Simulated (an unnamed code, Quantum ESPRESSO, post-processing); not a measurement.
```xyz
15
Lattice="7.500 0.000 0.000 0.000 7.500 0.000 0.000 0.000 32.400" Properties=species:S:1:pos:R:3 subject="Ballistic transmission: Rh chain with a O atom bridging one bond" method="plane-wave DFT, PBE, GBRV ultrasoft pseudopotentials (and 3 further levels or steps)" program="Quantum ESPRESSO 7.5, the unnamed code and post-processing" settings_of_one_run="cutoff 34 Ry, smearing, Marzari-Vanderbilt smearing, smearing width 0.01 Ry, SCF threshold 1.00e-7 Ry, gbrv-pbe-1.5 potentials, 1×1×3 k-mesh, mpi ranks 4, pools 1, omp threads 1" notes="This run has no spin polarisation, although Rh can carry a moment. pwcond’s lead, cut out of the junction cell, has fewer channels than the unnamed code’s near 0.7 and -1.8 eV, so its T is in doubt there. The geometry is as built, not relaxed, and the leads are short. The chain ran without spin polarisation; chains of d metals can be magnetic." conductance_from_t_at_the_fermi_level_a_cell="2.67 G₀" lead_channels_per_spin="4.00" the_same_conductance_by_dft="2.62 G₀"
Rh    3.750    3.750    0.000
Rh    3.750    3.750    2.300
Rh    3.750    3.750    4.600
Rh    3.750    3.750    6.900
Rh    3.750    3.750    9.200
Rh    3.750    3.750   11.500
Rh    3.750    3.750   13.800
O     4.836    3.750   15.050
Rh    3.750    3.750   16.300
Rh    3.750    3.750   18.600
Rh    3.750    3.750   20.900
Rh    3.750    3.750   23.200
Rh    3.750    3.750   25.500
Rh    3.750    3.750   27.800
Rh    3.750    3.750   30.100
```

Wall times in the study that this comes from, which may hold more runs than are used here (PBE, Rh14O, 15 atoms), on shared hosts:

| program | run | k-mesh | cutoff | hardware | runs | wall time |
| --- | --- | --- | --- | --- | --- | --- |
| unnamed code | SCF and transmission | 1×1×4 | 420 eV | 4 threads of Arm Neoverse V2 | 1 | 67 s |

Each time is that of one step. Some steps read the files of earlier runs, which need not all be listed here.

[Logs are printed without paths, hosts, clocks, repeated set-up lines and the standing remarks that a program may print on its own settings, such as how far it seeks lower states.]

[Hosts, paths, dates, database ids (printed as entryN), source tags and the programs' standing remarks are cut or masked in the printed files.]

[Maps of the electrostatic potential energy from the unnamed code leave out the sawtooth potential of an applied field or a dipole correction, so their vacuum need not be flat; planar profiles and work functions include it.]
